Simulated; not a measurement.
# Stretching the linear Rh chain, part 2 of 3

Wanted: energy, moment and open channels of the linear Rh chain from 12 % compression to 30 % stretch.

DFT PBE, plane waves, PAW; relaxation of a chain's period (the session's first sound run).

So far, absolute moment (μB): step 2 (relaxation of atoms and period) 0.362.

## Step 3: The chain at a fixed length, period over the relaxed period 0.88, k-mesh 1×1×41

This step: DFT PBE, plane waves, PAW; channels and complex bands of a perfect chain.

The period is set to 0.88 times the relaxed one: shorter bonds widen the bands.

The cell differs from the one that the last finished run ended in (c 2.244 → 1.975 Å).

input.yaml reads:

```yaml
crystal:
  lattice:
    - [7.5, 0.0, 0.0]
    - [0.0, 7.5, 0.0]
    - [0.0, 0.0, 1.9748294491]
  atoms:
    - { symbol: Rh, position: [0.5, 0.5, 0.0], spin: 0.27 }
magnetization:
  spin_polarized: true
kpoints:
  mp_grid: { grid: [1, 1, 41] }
scf:
  occupations: { method: fermi_dirac, width: 0.05 }
hamiltonian:
  xc: pbe
output:
  transmission:
    e_range: [-2, 2]
    de: 0.035
    kmesh: [1, 1]
    reduced_basis: true
    leads: [[0, 0]]
  stress: true
```

Run with:

```bash
$ dft run input.yaml --threads 4 --pin off --max-ram 8192MiB --backend cpu --events-out ev --progress --plain --runs-dir out
```

Numbers of over 12 decimals in the logs are rounded to 6 here.

The program printed:

```text
[...]
Crystal: 1 atoms, lattice volume = 111.084 Å³
Basis set: ecut = 420 eV, 2159 PW (Γ)
Bands: 13, of which v1, the nominal top of the filled ones, is band 9 counted from 1 (8 counted from 0)
Symmetry: 16 space group operations
[...]
k-points: 21 of 41
[...]
Starting moments: Σ|m| = 0.27 μB on 1 of 1 site
[...]
SCF iter  13: F=-6398.757663 eV  HF=-6398.757663 eV  |F-HF|=3.64e-12  |Δ(HF+E_count)|=  1.37e-10  Δρ=4.96e-8 (↑4.96e-8 ↓2.58e-8)  dr2=1.23e-12  dr2_m=6.45e-13  M=-0.000 μB ∫|m|=0.000 μB  ethr=1.00e-12  ⟨swp⟩=2.1  Hψ=1715  notcnv=0
SCF 1 converged in 13 iterations: F = -6398.757663 eV  dr2 = 1.23e-12
[...]
transmission: 6 of 36 steps passed
transmission: 9 of 36 steps passed
[...]
transmission: 36 of 36 steps passed
Starting moments: Σ|m| = 2 μB on 1 of 1 site
[...]
SCF iter   7: F=—  HF=-6398.737011 eV  |F-HF|=—  |Δ(HF+E_count)|=   1.00e-2  Δρ=7.10e-3 (↑6.74e-3 ↓7.10e-3)  dr2=4.50e-4  dr2_m=4.86e-2  M=0.296 μB ∫|m|=0.297 μB  β_m=0.30  ethr=1.78e-6  ⟨swp⟩=2.4  Hψ=981  notcnv=0  defer=10
[...]
spin-set hold released at iteration 7 (site moments contracting): the magnetisation degrees of freedom join the quasi-Newton model from the next iteration; the mixer history was flushed
SCF iter   8: F=—  HF=-6398.743499 eV  |F-HF|=—  |Δ(HF+E_count)|=   6.49e-3  Δρ=5.94e-3 (↑5.60e-3 ↓5.94e-3)  dr2=9.52e-4  dr2_m=3.33e-2  M=0.259 μB ∫|m|=0.260 μB  β_m=0.46  ethr=1.78e-6  ⟨swp⟩=2.2  Hψ=770  notcnv=0  defer=10
[...]
SCF iter  19: F=-6398.757663 eV  HF=-6398.757663 eV  |F-HF|=0.00e0  |Δ(HF+E_count)|=  9.09e-12  Δρ=8.71e-8 (↑8.71e-8 ↓4.15e-8)  dr2=3.35e-12  dr2_m=2.33e-12  M=-0.000 μB ∫|m|=0.000 μB  ethr=1.00e-12  ⟨swp⟩=1.0  Hψ=1468  notcnv=0
SCF 2 converged in 19 iterations: F = -6398.757663 eV  dr2 = 3.35e-12
WARN: the starting moments were not kept: the SCF closed with an absolute magnetisation of 3.6e-6 μB, where they sum to 0.27 μB in size (1 site). That is at most 0.1 of that sum. Measured as dr2_m measures the in/out step, that magnetisation stands 1.0e-11 eV from none, at or under the dr2_threshold of 1.0e-7 eV: it is no larger than a step whose dr2_m would equal this threshold. The system may hold no moment; this S [...]
SCF converged after 13 iterations
Magnetization: -0.0000 μB (8.5000 up, 8.5000 down)
Absolute magnetization: 0.0000 μB (∫|ρ↑−ρ↓|, with the PAW one-centre terms)
[...]
Per-site moments (μB) at R_I (Å): [(-2.565432966437623e-6, 0.814617)]
Free energy (F): -6398.757663 eV
[...]
Internal energy: -6398.738767 eV  (E = F + TS)
E sigma→0 (E₀):  -6398.748215 eV
Entropy (-TS):   -0.018896 eV (-18.896 meV/atom)
Fermi energy:    -1.711785 eV
[...]
--- Stress (GPa, compression-positive) ---
       -0.163898       0.000000       0.000000
        0.000000      -0.163898       0.000000
        0.000000       0.000000      24.494647
  P = ⅓ Tr σ = 8.0556 GPa (80.556 kbar)
--- Band table (eV; the first three rows and the last of 42) ---
  k-point 0 ↑: bands = [... 5 lower, -4.1879, -4.1831, -3.4088, 0.9829, 0.9829, 1.0509, 1.0509, 3.0121]
  k-point 1 ↑: bands = [... 5 lower, -4.1760, -4.1713, -3.3853, 0.6115, 0.6115, 1.3661, 1.3661, 3.0349]
  k-point 2 ↑: bands = [... 5 lower, -4.1405, -4.1358, -3.3146, 0.1447, 0.1447, 1.6720, 1.6720, 3.1033]
  k-point 20 ↓: bands = [... 5 lower, -8.2885, -1.7640, -1.7635, 0.4684, 6.1865, 10.6352, 10.6352, 10.9561]
--- Transmission ---
  basis      : 497 plane waves across, 3 finite elements along
  points     : 1, standing for a mesh of 1 x 1
  filling    : by the input's occupations and mesh, since the crystals that have channels conduct as metals do. If one of these is a semiconductor, that mesh has misplaced its level
  energies   : 115 from -2.000000 to 1.990000 eV about the Fermi level, 0.035000 eV apart; the leads are filled to 0.000000 eV, and channels, transmission and decay are at -0.005000 eV
  crystal 0  : Rh1, at the sites [0, 0], period 1.9748 Å: whole cells are its period
    offset         : up to 0.0000 Å between an atom of the period and one for which it stands
    filled         : 41.7 meV over the level at which it is neutral
    channels       : 4.000000e0 up, 4.000000e0 down
    conductance    : 5.8851e14 S/m² at 300 K; may be off by some 0.0 % by where its bands' edges are placed, 14.3 % from the distance to neutral
```

Run time: 24 s. Hardware: 4 threads of Arm Neoverse V1, shared host; peak memory 0.45 GiB; 81 s of CPU time.

In the SCF lines HF is the Harris–Foulkes energy and dr2 the Hartree energy of the density residual, in eV; the loop may stop once dr2 is under the threshold and the program's other checks hold. Hψ counts applications of the Hamiltonian.

This step gave:

| Item | Value |
| --- | --- |
| energy at zero smearing | -6398.7482 eV |
| channels at the energy nearest the Fermi level, spin up | 4 |
| channels at the energy nearest the Fermi level, spin down | 4 |
| conductance of the lead as this run defines it | 4.272 G₀ |
| band gap | 0 eV |

Open channels of the lead against energy, zero at the Fermi level:

```csv
energy (eV),spin up,spin down
-2.000,5,5
-1.790,5,5
-1.615,6,6
-1.405,6,6
-1.195,6,6
-0.985,6,6
-0.810,6,6
-0.600,6,6
-0.390,6,6
-0.215,6,6
-0.005,4,4
0.205,4,4
0.415,4,4
0.590,4,4
0.800,4,4
1.010,4,4
1.185,4,4
1.395,4,4
1.605,4,4
1.815,4,4
```

At the computed energy nearest the Fermi level there are 4 spin-up and 4 spin-down channels, and the thermal average gives 4.27 G₀.

## Step 4: At a set period, period over the relaxed period 0.92, k-mesh 1×1×39

The period is set to 0.92 times the relaxed one: shorter bonds widen the bands.

The cell differs from the one that the last finished run ended in (c 1.975 → 2.065 Å).

input.yaml: that of step 3 with these lines changed.

```diff
@@ -4,3 +4,3 @@
     - [0.0, 7.5, 0.0]
-    - [0.0, 0.0, 1.9748294491]
+    - [0.0, 0.0, 2.0645944241]
   atoms:
@@ -10,3 +10,3 @@
 kpoints:
-  mp_grid: { grid: [1, 1, 41] }
+  mp_grid: { grid: [1, 1, 39] }
 scf:
```

The program printed:

```text
[...]
Crystal: 1 atoms, lattice volume = 116.133 Å³
Basis set: ecut = 420 eV, 2279 PW (Γ)
Bands: 13, of which v1, the nominal top of the filled ones, is band 9 counted from 1 (8 counted from 0)
Symmetry: 16 space group operations
[...]
k-points: 20 of 39
[...]
Starting moments: Σ|m| = 0.27 μB on 1 of 1 site
[...]
--- Transmission ---
  basis      : 497 plane waves across, 3 finite elements along
  points     : 1, standing for a mesh of 1 x 1
[...]
crystal 0  : Rh1, at the sites [0, 0], period 2.0646 Å: whole cells are its period
[...]
filled         : 2.4 meV over the level at which it is neutral
    channels       : 4.000000e0 up, 6.000000e0 down
[...]
[key lines of the parts left out:]
SCF converged after 11 iterations
Magnetization: 0.1990 μB (8.5995 up, 8.4005 down)
Free energy (F): -6399.329399 eV
Fermi energy:    -1.953172 eV
P = ⅓ Tr σ = 4.1746 GPa (41.746 kbar)
```

It took 21 s on 4 threads; peak memory 0.45 GiB.

At the computed energy nearest the Fermi level there are 4 spin-up and 6 spin-down channels, and the thermal average gives 4.78 G₀.

For the conductance of the lead as this run defines it, step 3 gave 4.27 G₀; this run, with period over the relaxed period 0.92 and k-mesh 1×1×39, gives 4.78 G₀ (+12 %).

## Step 5: At a set period, period over the relaxed period 0.96, k-mesh 1×1×38

The period is set to 0.96 times the relaxed one: shorter bonds widen the bands.

The cell differs from the one that the last finished run ended in (c 2.065 → 2.154 Å).

input.yaml: that of step 4 with these lines changed.

```diff
@@ -4,3 +4,3 @@
     - [0.0, 7.5, 0.0]
-    - [0.0, 0.0, 2.0645944241]
+    - [0.0, 0.0, 2.154359399]
   atoms:
@@ -10,3 +10,3 @@
 kpoints:
-  mp_grid: { grid: [1, 1, 39] }
+  mp_grid: { grid: [1, 1, 38] }
 scf:
```

The program printed:

```text
[...]
Crystal: 1 atoms, lattice volume = 121.183 Å³
Basis set: ecut = 420 eV, 2351 PW (Γ)
Bands: 13, of which v1, the nominal top of the filled ones, is band 9 counted from 1 (8 counted from 0)
Symmetry: 16 space group operations
[...]
k-points: 20 of 38
[...]
Starting moments: Σ|m| = 0.27 μB on 1 of 1 site
[...]
--- Transmission ---
  basis      : 497 plane waves across, 3 finite elements along
  points     : 1, standing for a mesh of 1 x 1
[...]
crystal 0  : Rh1, at the sites [0, 0], period 2.1544 Å: whole cells are its period
[...]
filled         : 6.1 meV under the level at which it is neutral
    channels       : 4.000000e0 up, 6.000000e0 down
[...]
[key lines of the parts left out:]
SCF converged after 10 iterations
Magnetization: 0.2398 μB (8.6199 up, 8.3801 down)
Free energy (F): -6399.602322 eV
Fermi energy:    -2.170605 eV
P = ⅓ Tr σ = 1.5668 GPa (15.668 kbar)
```

Wall time 19 s (4 threads); peak memory 0.44 GiB; 63 s of CPU time.

At the computed energy nearest the Fermi level there are 4 spin-up and 6 spin-down channels, and the thermal average gives 4.85 G₀.

For the conductance of the lead as this run defines it, step 3 gave 4.27 G₀; this run, with period over the relaxed period 0.96 and k-mesh 1×1×38, gives 4.85 G₀ (+13 %).

## Step 6: The chain at a fixed length, period over the relaxed period 1, k-mesh 1×1×36

The period is set to 1.0 times the relaxed one, as the point of reference.

input.yaml: that of step 5 with these lines changed.

```diff
@@ -4,3 +4,3 @@
     - [0.0, 7.5, 0.0]
-    - [0.0, 0.0, 2.154359399]
+    - [0.0, 0.0, 2.244124374]
   atoms:
@@ -10,3 +10,3 @@
 kpoints:
-  mp_grid: { grid: [1, 1, 38] }
+  mp_grid: { grid: [1, 1, 36] }
 scf:
```

The program printed:

```text
[...]
Crystal: 1 atoms, lattice volume = 126.232 Å³
Basis set: ecut = 420 eV, 2463 PW (Γ)
Bands: 13, of which v1, the nominal top of the filled ones, is band 9 counted from 1 (8 counted from 0)
Symmetry: 16 space group operations
[...]
k-points: 19 of 36
[...]
Starting moments: Σ|m| = 0.27 μB on 1 of 1 site
[...]
--- Transmission ---
  basis      : 497 plane waves across, 3 finite elements along
  points     : 1, standing for a mesh of 1 x 1
[...]
crystal 0  : Rh1, at the sites [0, 0], period 2.2441 Å: whole cells are its period
[...]
filled         : 9.6 meV over the level at which it is neutral
    channels       : 4.000000e0 up, 6.000000e0 down
[...]
[key lines of the parts left out:]
SCF converged after 11 iterations
Magnetization: 0.1961 μB (8.5981 up, 8.4019 down)
Free energy (F): -6399.676468 eV
Fermi energy:    -2.327517 eV
P = ⅓ Tr σ = -0.1503 GPa (-1.503 kbar)
```

Wall time 18 s (4 threads); peak memory 0.43 GiB; 59 s of CPU time.

At the computed energy nearest the Fermi level there are 4 spin-up and 6 spin-down channels, and the thermal average gives 4.74 G₀.

For the conductance of the lead as this run defines it, step 3 gave 4.27 G₀; this run, with period over the relaxed period 1 and k-mesh 1×1×36, gives 4.74 G₀ (+11 %).

## Step 7: At a set period, period over the relaxed period 1.04, k-mesh 1×1×35

The period is set to 1.04 times the relaxed one: longer bonds narrow the bands.

The cell differs from the one that the last finished run ended in (c 2.244 → 2.334 Å).

input.yaml: that of step 6 with these lines changed.

```diff
@@ -4,3 +4,3 @@
     - [0.0, 7.5, 0.0]
-    - [0.0, 0.0, 2.244124374]
+    - [0.0, 0.0, 2.3338893489]
   atoms:
@@ -10,3 +10,3 @@
 kpoints:
-  mp_grid: { grid: [1, 1, 36] }
+  mp_grid: { grid: [1, 1, 35] }
 scf:
```

The program printed:

```text
[...]
Crystal: 1 atoms, lattice volume = 131.281 Å³
Basis set: ecut = 420 eV, 2535 PW (Γ)
Bands: 13, of which v1, the nominal top of the filled ones, is band 9 counted from 1 (8 counted from 0)
Symmetry: 16 space group operations
[...]
k-points: 18 of 35
[...]
Starting moments: Σ|m| = 0.27 μB on 1 of 1 site
[...]
--- Transmission ---
  basis      : 497 plane waves across, 3 finite elements along
  points     : 1, standing for a mesh of 1 x 1
[...]
crystal 0  : Rh1, at the sites [0, 0], period 2.3339 Å: whole cells are its period
[...]
filled         : 10.4 meV over the level at which it is neutral
    channels       : 4.000000e0 up, 6.000000e0 down
[...]
[key lines of the parts left out:]
SCF converged after 12 iterations
Magnetization: 0.2455 μB (8.6228 up, 8.3772 down)
Free energy (F): -6399.618678 eV
Fermi energy:    -2.437958 eV
P = ⅓ Tr σ = -1.1903 GPa (-11.903 kbar)
```

It took 17 s on 4 threads; peak memory 0.43 GiB.

At the computed energy nearest the Fermi level there are 4 spin-up and 6 spin-down channels, and the thermal average gives 4.74 G₀. The change of length costs 0.060 eV a cell and leaves an absolute moment of 0.25 μB a cell.

For the conductance of the lead as this run defines it, step 3 gave 4.27 G₀; this run, with period over the relaxed period 1.04 and k-mesh 1×1×35, gives 4.74 G₀ (+11 %).

## Step 8: At a set period, period over the relaxed period 1.08, k-mesh 1×1×34

The period is set to 1.08 times the relaxed one: longer bonds narrow the bands.

The cell differs from the one that the last finished run ended in (c 2.334 → 2.424 Å).

input.yaml: that of step 7 with these lines changed.

```diff
@@ -4,3 +4,3 @@
     - [0.0, 7.5, 0.0]
-    - [0.0, 0.0, 2.3338893489]
+    - [0.0, 0.0, 2.4236543239]
   atoms:
@@ -10,3 +10,3 @@
 kpoints:
-  mp_grid: { grid: [1, 1, 35] }
+  mp_grid: { grid: [1, 1, 34] }
 scf:
```

The program printed:

```text
[...]
Crystal: 1 atoms, lattice volume = 136.331 Å³
Basis set: ecut = 420 eV, 2633 PW (Γ)
Bands: 13, of which v1, the nominal top of the filled ones, is band 9 counted from 1 (8 counted from 0)
Symmetry: 16 space group operations
[...]
k-points: 18 of 34
[...]
Starting moments: Σ|m| = 0.27 μB on 1 of 1 site
[...]
--- Transmission ---
  basis      : 497 plane waves across, 3 finite elements along
  points     : 1, standing for a mesh of 1 x 1
[...]
crystal 0  : Rh1, at the sites [0, 0], period 2.4237 Å: whole cells are its period
[...]
filled         : 1.9 meV over the level at which it is neutral
    channels       : 4.000000e0 up, 6.000000e0 down
[...]
[key lines of the parts left out:]
SCF converged after 11 iterations
Magnetization: 0.4340 μB (8.7170 up, 8.2830 down)
Free energy (F): -6399.484671 eV
Fermi energy:    -2.523163 eV
P = ⅓ Tr σ = -1.7870 GPa (-17.870 kbar)
```

It took 17 s on 4 threads; peak memory 0.43 GiB.

At the computed energy nearest the Fermi level there are 4 spin-up and 6 spin-down channels, and the thermal average gives 4.84 G₀. The change of length costs 0.196 eV a cell and leaves an absolute moment of 0.43 μB a cell.

For the conductance of the lead as this run defines it, step 3 gave 4.27 G₀; this run, with period over the relaxed period 1.08 and k-mesh 1×1×34, gives 4.84 G₀ (+13 %).

## Step 9: At a set period, period over the relaxed period 1.13, k-mesh 1×1×32

The period is set to 1.13 times the relaxed one: longer bonds narrow the bands.

The cell differs from the one that the last finished run ended in (c 2.424 → 2.536 Å).

input.yaml: that of step 8 with these lines changed.

```diff
@@ -4,3 +4,3 @@
     - [0.0, 7.5, 0.0]
-    - [0.0, 0.0, 2.4236543239]
+    - [0.0, 0.0, 2.5358605426]
   atoms:
@@ -10,3 +10,3 @@
 kpoints:
-  mp_grid: { grid: [1, 1, 34] }
+  mp_grid: { grid: [1, 1, 32] }
 scf:
```

The program printed:

```text
[...]
Crystal: 1 atoms, lattice volume = 142.642 Å³
Basis set: ecut = 420 eV, 2809 PW (Γ)
Bands: 13, of which v1, the nominal top of the filled ones, is band 9 counted from 1 (8 counted from 0)
Symmetry: 16 space group operations
[...]
k-points: 17 of 32
[...]
Starting moments: Σ|m| = 0.27 μB on 1 of 1 site
[...]
--- Transmission ---
  basis      : 497 plane waves across, 4 finite elements along
  points     : 1, standing for a mesh of 1 x 1
[...]
crystal 0  : Rh1, at the sites [0, 0], period 2.5359 Å: whole cells are its period
[...]
filled         : 2.4 meV under the level at which it is neutral
    channels       : 4.000000e0 up, 6.000000e0 down
[...]
[key lines of the parts left out:]
SCF converged after 13 iterations
Magnetization: 0.7857 μB (8.8928 up, 8.1072 down)
Free energy (F): -6399.261493 eV
Fermi energy:    -2.584198 eV
P = ⅓ Tr σ = -2.0655 GPa (-20.655 kbar)
```

The job ended after 26 s (4 threads; peak memory 0.5 GiB; 92 s of CPU time).

At the computed energy nearest the Fermi level there are 4 spin-up and 6 spin-down channels, and the thermal average gives 4.93 G₀. The change of length costs 0.423 eV a cell and leaves an absolute moment of 0.79 μB a cell.

For the conductance of the lead as this run defines it, step 3 gave 4.27 G₀; this run, with period over the relaxed period 1.13 and k-mesh 1×1×32, gives 4.93 G₀ (+15 %).

## Step 10: At a set period, period over the relaxed period 1.2, k-mesh 1×1×30

The period is set to 1.2 times the relaxed one: longer bonds narrow the bands.

The cell differs from the one that the last finished run ended in (c 2.536 → 2.693 Å).

input.yaml: that of step 9 with these lines changed.

```diff
@@ -4,3 +4,3 @@
     - [0.0, 7.5, 0.0]
-    - [0.0, 0.0, 2.5358605426]
+    - [0.0, 0.0, 2.6929492488]
   atoms:
@@ -10,3 +10,3 @@
 kpoints:
-  mp_grid: { grid: [1, 1, 32] }
+  mp_grid: { grid: [1, 1, 30] }
 scf:
```

The program printed:

```text
[...]
Crystal: 1 atoms, lattice volume = 151.478 Å³
Basis set: ecut = 420 eV, 3017 PW (Γ)
Bands: 13, of which v1, the nominal top of the filled ones, is band 9 counted from 1 (8 counted from 0)
Symmetry: 16 space group operations
[...]
k-points: 16 of 30
[...]
Starting moments: Σ|m| = 0.27 μB on 1 of 1 site
[...]
--- Transmission ---
  basis      : 497 plane waves across, 4 finite elements along
  points     : 1, standing for a mesh of 1 x 1
[...]
crystal 0  : Rh1, at the sites [0, 0], period 2.6929 Å: whole cells are its period
[...]
filled         : 13.4 meV over the level at which it is neutral
    channels       : 1.000000e0 up, 5.000000e0 down
[...]
[key lines of the parts left out:]
SCF converged after 23 iterations
Magnetization: 1.9982 μB (9.4991 up, 7.5009 down)
Free energy (F): -6399.032683 eV
Fermi energy:    -2.452339 eV
P = ⅓ Tr σ = -1.5016 GPa (-15.016 kbar)
```

It took 26 s on 4 threads; peak memory 0.49 GiB.

At the computed energy nearest the Fermi level there are 1 spin-up and 5 spin-down channels, and the thermal average gives 3.01 G₀. The change of length costs 0.646 eV a cell and leaves an absolute moment of 2.00 μB a cell.

Between step 3 and this run (period over the relaxed period 1.2 and k-mesh 1×1×30) the value for the conductance of the lead as this run defines it moves from 4.27 G₀ to 3.01 G₀ (-30 %).

[end of part 2 of 3]

[Logs are printed without paths, hosts, clocks, repeated set-up lines and the standing remarks that a program may print on its own settings, such as how far it seeks lower states.]

[Hosts, paths, dates, database ids (printed as entryN), source tags and the programs' standing remarks are cut or masked in the printed files.]
